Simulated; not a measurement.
# HAuS2: relaxing a made-up structure, part 2 of 2

This structure for HAuS2 is made up. Its elements were placed in a known structure type with a cell scaled to their sizes. What cell does the guess relax to, and how far off was it?

DFT, PBE, plane-wave PAW, files of the set soft_1, scalar-relativistic, no spin, cell and ions relaxed at zero pressure; PAW set soft_1 (the session's first sound run).

So far: Starting point; Relaxing cell and atoms. The relaxed cell has a, b, c = 3.537, 9.592, 5.411 Å (conventional setting).

## Step 3: Bands of the relaxed cell

A second self-consistent run takes a narrower smearing and the mesh shown in its input; the bands follow along the standard path of the relaxed lattice.

This step: DFT, PBE, plane-wave PAW, files of the set soft_1, scalar-relativistic, no spin, bands and density of states at the relaxed cell; PAW set soft_1.

Input file input.yaml:

```yaml
crystal:
  lattice:
    - [3.5366233475, 0.0, 0.0]
    - [0.0, 9.5921308654, 0.0]
    - [0.0, 0.0, 5.411343189]
  atoms:
    - { symbol: Au, position: [0.0, 0.7729120841, 0.2806323236] }
    - { symbol: Au, position: [0.5, 0.2270879159, 0.7806323236] }
    - { symbol: S, position: [0.0, 0.1248769393, 0.004525166] }
    - { symbol: S, position: [0.0, 0.3368195214, 0.5547153881] }
    - { symbol: S, position: [0.5, 0.6631804786, 0.0547153881] }
    - { symbol: S, position: [0.5, 0.8751230607, 0.504525166] }
    - { symbol: H, position: [0.5, 0.7505181511, 0.8453271224] }
    - { symbol: H, position: [0.0, 0.2494818489, 0.3453271224] }
kpoints:
  mp_grid: { grid: [10, 4, 6] }
  band_path:
    path:
      - [[0.0, 0.0, 0.0], [-0.5, 0.0, 0.0], [-0.5, 0.0, -0.5], [0.0, 0.0, -0.5], [0.0, 0.0, 0.0], [0.0, -0.5, 0.0], [-0.5, -0.5, 0.0], [-0.5, -0.5, -0.5], [0.0, -0.5, -0.5], [0.0, -0.5, 0.0]]
      - [[0.0, 0.0, -0.5], [0.0, -0.5, -0.5]]
      - [[-0.5, -0.5, 0.0], [-0.5, 0.0, 0.0]]
      - [[-0.5, 0.0, -0.5], [-0.5, -0.5, -0.5]]
    npoints: 6
scf:
  occupations: { method: fermi_dirac, width: 0.03 }
  n_extra_bands: 12
hamiltonian:
  xc: pbe
  pseudopotentials: { kind: paw, paw: { folder: soft_1 } }
output:
  forces: true
  stress: true
  write_bands: true
  dos: { projected: true }
  write_density: true
  write_potential: true
  elf: true
  volumetric_format: npy
```

Command:

```sh
$ dft run input.yaml --threads 4 --pin off --max-ram 10240MiB --backend cpu --events-out ev --progress --plain --runs-dir out
```

Numbers of over 12 decimals in the logs are rounded to 6 here.

What it wrote:

```text
[...]
Crystal: 8 atoms, lattice volume = 183.573 Å³
Basis set: ecut = 420 eV, 3549 PW (Γ), exchange–correlation on 48×144×80 points (8 copies of the dense FFT grid, shifted against one another)
Bands: 44, of which v1, the nominal top of the filled ones, is band 32 counted from 1 (31 counted from 0)
Symmetry: 4 space group operations
[...]
k-points: 72 of 240 (time reversal used)
[...]
SCF iter   1: F=—  HF=-29945.845151 eV  |F-HF|=—  |Δ(HF+E_count)|=         —  Δρ=7.72e-2  dr2=1.45e1  ethr=3.10e-3  ⟨swp⟩=7.9  Hψ=15757  notcnv=0  defer=49
[...]
SCF iter   9: F=-29942.769422 eV  HF=-29942.769422 eV  |F-HF|=1.14e-7  |Δ(HF+E_count)|=   2.32e-6  Δρ=4.99e-6  dr2=6.16e-8  ethr=1.56e-10  ⟨swp⟩=21.2  Hψ=30366  notcnv=0
SCF 1 converged in 9 iterations: F = -29942.769422 eV  dr2 = 6.16e-8
[...]
NSCF: frozen V_eff on 76 k-points
SCF converged after 9 iterations
Free energy (F): -29942.769422 eV
[...]
Internal energy: -29942.769422 eV  (E = F + TS)
E sigma→0 (E₀):  -29942.769422 eV
Fermi energy:    4.831531 eV
[...]
--- Forces (eV/Å), atoms counted from 1 ---
  atom   1  Au     0.00000000     0.00185970     0.00030158
  atom   2  Au    -0.00000000    -0.00185970     0.00030158
  atom   3  S      0.00000000    -0.00029478     0.00138756
  atom   4  S     -0.00000000    -0.00218020    -0.00609985
  atom   5  S     -0.00000000     0.00218020    -0.00609985
  atom   6  S      0.00000000     0.00029478     0.00138756
  atom   7  H      0.00000000    -0.00327453     0.00440757
  atom   8  H      0.00000000     0.00327453     0.00440757
  max |Σ_I F_I| component: 6.26e-6 eV/Å
--- Stress (GPa, compression-positive) ---
        0.009807       0.000000       0.000000
        0.000000      -0.000798       0.000000
        0.000000       0.000000      -0.001065
  P = ⅓ Tr σ = 0.0026 GPa (0.026 kbar)
--- Band table (eV; the first three rows and the last of 72) ---
  k-point 0: bands = [... 28 lower, 2.8453, 2.8944, 3.3029, 3.5099, 6.4451, 6.5931, 7.8944, 8.3825, ... 8 higher]
  k-point 1: bands = [... 28 lower, 2.9311, 3.0145, 3.4886, 3.5430, 6.4170, 6.5402, 8.2034, 8.2486, ... 8 higher]
  k-point 2: bands = [... 28 lower, 3.1301, 3.2101, 3.6323, 3.9788, 6.3640, 6.4293, 8.0789, 8.4912, ... 8 higher]
  k-point 71: bands = [... 28 lower, 1.7794, 1.7794, 3.8627, 3.8627, 6.0183, 6.0183, 8.3536, 8.3536, ... 8 higher]
```

Elapsed: 13 s, on 4 threads of Intel Xeon Platinum 8559C (Emerald Rapids), shared host; peak memory 0.88 GiB.

The column dr2 measures how far the density is from self-consistency, as an energy; F and HF (Harris–Foulkes) agree once it is small.

This step gave:

| Property | Result |
| --- | --- |
| free energy | -29942.7694 eV |
| Fermi energy | 4.832 eV |
| gap by band count | 1.084 eV |
| pressure | 0.002648 GPa |

From bands.tsv. Electronic bands along the path, in eV, zero at the valence top; v1 is the highest filled band, c1 the lowest empty one:

```tsv
point	v4	v3	v2	v1	c1	c2	c3	c4
Γ	-1.46	-1.42	-1.01	-0.80	2.14	2.28	3.58	4.07
halfway	-1.60	-1.32	-0.85	-0.55	1.12	1.18	4.60	4.82
X	-2.38	-2.38	-0.02	-0.02	1.59	1.59	4.19	4.19
halfway	-2.48	-2.48	-0.23	-0.23	1.69	1.69	4.05	4.05
S	-2.63	-2.63	-0.44	-0.44	1.80	1.80	4.03	4.03
halfway	-1.45	-1.45	-0.49	-0.49	1.12	1.12	4.32	4.32
Y	-1.10	-1.10	-0.28	-0.28	2.05	2.05	3.79	3.79
halfway	-1.23	-1.21	-0.80	-0.53	2.08	2.18	3.85	4.18
Γ	-1.46	-1.42	-1.01	-0.80	2.14	2.28	3.58	4.07
halfway	-1.48	-1.35	-1.08	-0.81	2.15	2.27	3.79	4.29
Z	-1.50	-1.36	-1.14	-0.83	2.17	2.25	4.24	4.31
halfway	-1.58	-1.33	-0.81	-0.54	1.11	1.11	4.65	5.15
U	-2.51	-2.51	0.00	0.00	1.64	1.64	4.32	4.32
halfway	-2.53	-2.53	-0.21	-0.21	1.68	1.68	3.91	3.91
R	-2.53	-2.53	-0.45	-0.45	1.71	1.71	4.04	4.04
halfway	-1.49	-1.49	-0.46	-0.46	1.06	1.06	4.40	4.40
T	-1.19	-1.19	-0.26	-0.26	2.05	2.05	3.96	3.96
halfway	-1.45	-1.24	-0.65	-0.50	2.10	2.16	4.06	4.11
Z	-1.50	-1.36	-1.14	-0.83	2.17	2.25	4.24	4.31
jump to Y	-1.10	-1.10	-0.28	-0.28	2.05	2.05	3.79	3.79
halfway	-1.15	-1.15	-0.27	-0.27	2.05	2.05	3.87	3.87
T	-1.19	-1.19	-0.26	-0.26	2.05	2.05	3.96	3.96
jump to U	-2.51	-2.51	0.00	0.00	1.64	1.64	4.32	4.32
halfway	-2.44	-2.44	-0.01	-0.01	1.62	1.62	4.24	4.24
X	-2.38	-2.38	-0.02	-0.02	1.59	1.59	4.19	4.19
jump to S	-2.63	-2.63	-0.44	-0.44	1.80	1.80	4.03	4.03
```

States per cell as run, both spins, in windows of 1 eV, from dos.tsv (zero at the valence-band top):

```csv
from,to,total
-8,-7,0.00
-7,-6,5.38
-6,-5,5.50
-5,-4,6.69
-4,-3,7.33
-3,-2,5.90
-2,-1,5.20
-1,0,3.99
0,1,0.00
1,2,3.75
2,3,0.25
3,4,0.35
4,5,5.08
5,6,5.04
```

A further 24.0 states lie below the table's range.

Electrostatic potential energy in the bc plane at fractional x = 0.000, with atoms of Au and S and H within 0.2 Å of it. With pseudopotentials it is smooth inside the atoms' cores, unlike the true potential.

Ten even steps from '0' (-40 eV) to '9' (10 eV), each cell a mean:
```
951103899999999999999999999
985236899999999999999999999
998888999999999999999999999
999999988789999999999999999
999999874347999999999999999
999999830015899999999999999
999999720204899999999999999
999999840016999999987789999
999998654468999999852247999
999997227889999999610005899
999998658999999998500003899
999899999999999999610005899
986568999999999999842247999
961015899999999999987789999
841212799999999999999999999
```
Columns run along b (9.6 Å; values clipped at the 3rd and 97th percentile), rows up along c (5.4 Å). Atoms in or near the plane, at fractional coordinates: Au at (0.77, 0.28), S at (0.12, 0.00), S at (0.34, 0.55), H at (0.25, 0.35).

Valence density in the bc plane at fractional x = 0.000, with atoms of Au and S and H within 0.2 Å of it. It is the smooth field of the valence electrons, not physical close to the nuclei.

Ten steps, logarithmic in the rise over the least value, from '_' (0 e/Å³) to '@' (14 e/Å³), each cell a mean:
```
::====--====--..____________________________________..
..--======--::..______________________________________
..::::--::::..........________________________________
____..........::::::::..______________________________
________....::--====----..____________________________
__________..::====--====::____________________________
__________..--==--::====::..__________..........______
__________..--==========::..________..::----::::..____
__________::==++====--::..________..::++**##++--..____
__________::==++--::::..__________..==##%%@@%%++::..__
______....::----::..______________::++%%@@@@%%**::..__
__..::::::::::....________________..==##@@@@%%++::..__
..::--====--::..__________________..--++**##++--..____
::--========::..__________________....::------..____..
::====::--==--..____________________..........______..
```
Columns run along b (9.6 Å), rows up along c (5.4 Å). Atoms in or near the plane, at fractional coordinates: Au at (0.77, 0.28), S at (0.12, 0.00), S at (0.34, 0.55), H at (0.25, 0.35).

ELF in the bc plane at fractional x = 0.000, with atoms of Au and S and H within 0.2 Å of it. It is the smooth field of the valence electrons, not physical close to the nuclei.

Values, 8 rows by 16 columns, each cell a mean:
```
0.90 0.75 0.39 0.59 0.23 0.05 0.02 0.01 0.01 0.01 0.03 0.04 0.05 0.04 0.02 0.45
0.56 0.66 0.48 0.23 0.22 0.35 0.34 0.18 0.02 0.00 0.01 0.01 0.01 0.01 0.01 0.13
0.05 0.10 0.09 0.27 0.66 0.56 0.80 0.75 0.24 0.01 0.01 0.03 0.04 0.03 0.02 0.01
0.01 0.01 0.07 0.46 0.60 0.07 0.78 0.92 0.38 0.02 0.13 0.22 0.21 0.15 0.07 0.02
0.01 0.01 0.13 0.79 0.95 0.76 0.85 0.79 0.15 0.06 0.31 0.43 0.49 0.39 0.20 0.06
0.08 0.33 0.32 0.61 0.87 0.58 0.41 0.23 0.02 0.10 0.34 0.53 0.73 0.54 0.31 0.08
0.58 0.86 0.88 0.68 0.28 0.07 0.02 0.01 0.01 0.06 0.20 0.43 0.54 0.47 0.26 0.08
0.89 0.59 0.36 0.82 0.48 0.07 0.01 0.00 0.01 0.03 0.09 0.19 0.29 0.28 0.10 0.31
```
Columns run along b (9.6 Å), rows up along c (5.4 Å). Atoms in or near the plane, at fractional coordinates: Au at (0.77, 0.28), S at (0.12, 0.00), S at (0.34, 0.55), H at (0.25, 0.35).

## Step 4: What came out

```json
{
  "space group, relaxed": "Pmn2_1",
  "conventional cell": "a = 3.537, b = 9.592, c = 5.411 Å; α = 90.0°, β = 90.0°, γ = 90.0°",
  "volume per atom": "22.95 Å³ (guess 22.30)"
}
```

**Reading.** HAuS2 relaxes to Pmn2_1 with a = 3.537, b = 9.592 and c = 5.411 Å. The guessed volume was 3 % too small. The space group Pmn2_1 was held in the relaxation, so the end point is a stationary structure within it and may be a saddle against distortions or other arrangements. It has an indirect Kohn–Sham gap of 1.06 eV, which semilocal functionals understate. On the 10×4×6 mesh with the narrower smearing (relaxed on 7×3×5) the largest force component is 0.006 eV/Å and the largest stress component is 0.010 GPa, within the relaxation's thresholds of 0.015 eV/Å and 0.05 GPa. The cutoff wasn't tested. A vector of the cell changed its length by 10 %, more than the volume shows. Spin-orbit coupling is left out, which can matter for elements this heavy. No dispersion term is used, so weakly bound directions may come out too long. Nothing here tests whether the compound is stable against decomposition.

[Logs are printed without paths, hosts, clocks, repeated set-up lines and the standing remarks that a program may print on its own settings, such as how far it seeks lower states.]

[Hosts, paths, dates, database ids (printed as entryN), source tags and the programs' standing remarks are cut or masked in the printed files.]
